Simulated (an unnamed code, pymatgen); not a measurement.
# From a powder pattern to the unit cell

Radiation: neutrons of λ = 1.909 Å. One phase. Its formula is Lu3Au. Its calculated density is 12.07 g/cm³.

Calculated pattern (pymatgen): kinematic powder neutron diffraction, constant wavelength, bound coherent scattering lengths of natural elements, Lorentz factor 1/(sin² θ cos θ), nuclear scattering alone, isotropic B of 0.61 Å² (Au) and 0.6 Å² (Lu). Listed are lines of intensity 0.1 or more between 5° and 80°.

```
2θ (°)   d (Å)      I
42.028  2.6618  100.0
44.004  2.5478   23.0
51.245  2.2073   34.9
69.801  1.6683   41.9
75.405  1.5608   18.7
79.549  1.4920   34.8
```

**Task.** Index the lines, give the cell and say what the absences tell of the space group.

The lines index on tetragonal axes, where 1/d² = (h² + k²)/a² + l²/c². Least squares over the listed lines gives 1/a² = 0.051314 and 1/c² = 0.009628 Å⁻².

```
2θ (°)  1/d² obs  hkl  1/d² calc
42.028   0.14114  112    0.14114
44.004   0.15405  004    0.15406
51.245   0.20526  200    0.20526
69.801   0.35931  204    0.35931
75.405   0.41051  220    0.41051
79.549   0.44925  116    0.44925
```

Cell: a = 4.4145 Å, c = 10.1911 Å; volume 198.6 Å³.

A caution: the listed lines alone also index on a primitive cell 4 times smaller. The lines that need the cell above are too weak to be listed or lie outside the range, so it follows only from the chemistry or from better data.

In the true cell: All indices obey h+k+l=2n, so the lattice is body-centred (I). The space group sets no further condition on zones or rows. Absences alone leave I4, I-4, I4/m, I422, I4mm, I-4m2, I-42m and I4/mmm; intensities must choose among them. The listed lines don't settle it: they also obey conditions that the true group lacks (for one, 0kl: l=2n; hk0: k=2n; hhl: 2h+l=4n), since the lines that break them are weak, overlapped or out of range. Groups such as I4_1/acd, I4_1cd, I4_1/amd, I4_1md, I-42d, I4cm, I-4c2 and I4/mcm, each with conditions of its own, can't be excluded from this list.

Z = ρV/(1.6605 M) = 12.07 × 198.6/(1.6605 × 721.87) = 2.00, so Z = 2.

The structure behind the pattern is Lu₃Au in I4/mmm (no. 139):

```csv
site,atom,x,y,z
2a,Au,0,0,0
2b,Lu,1/2,1/2,0
4d,Lu,1/2,0,1/4
```

A made-up structure: cell and coordinates come from a PBE relaxation of a made-up starting structure.

What the underlying runs cost (Lu3Au), all on 4 threads of Intel Xeon Platinum 8375C at 2.90GHz (Ice Lake), shared host:

| program | run | level | atoms | k-mesh | cutoff | wall time |
| --- | --- | --- | --- | --- | --- | --- |
| pymatgen | neutron powder pattern | – | – | – | – | 1.2 s |
| unnamed code | cell relaxation | PBE | 4 | 8×8×8 | 420 eV | 37 s |

[Logs are printed without paths, hosts, clocks, repeated set-up lines and the standing remarks that a program may print on its own settings, such as how far it seeks lower states.]

[A formula made up here can match a known compound.]
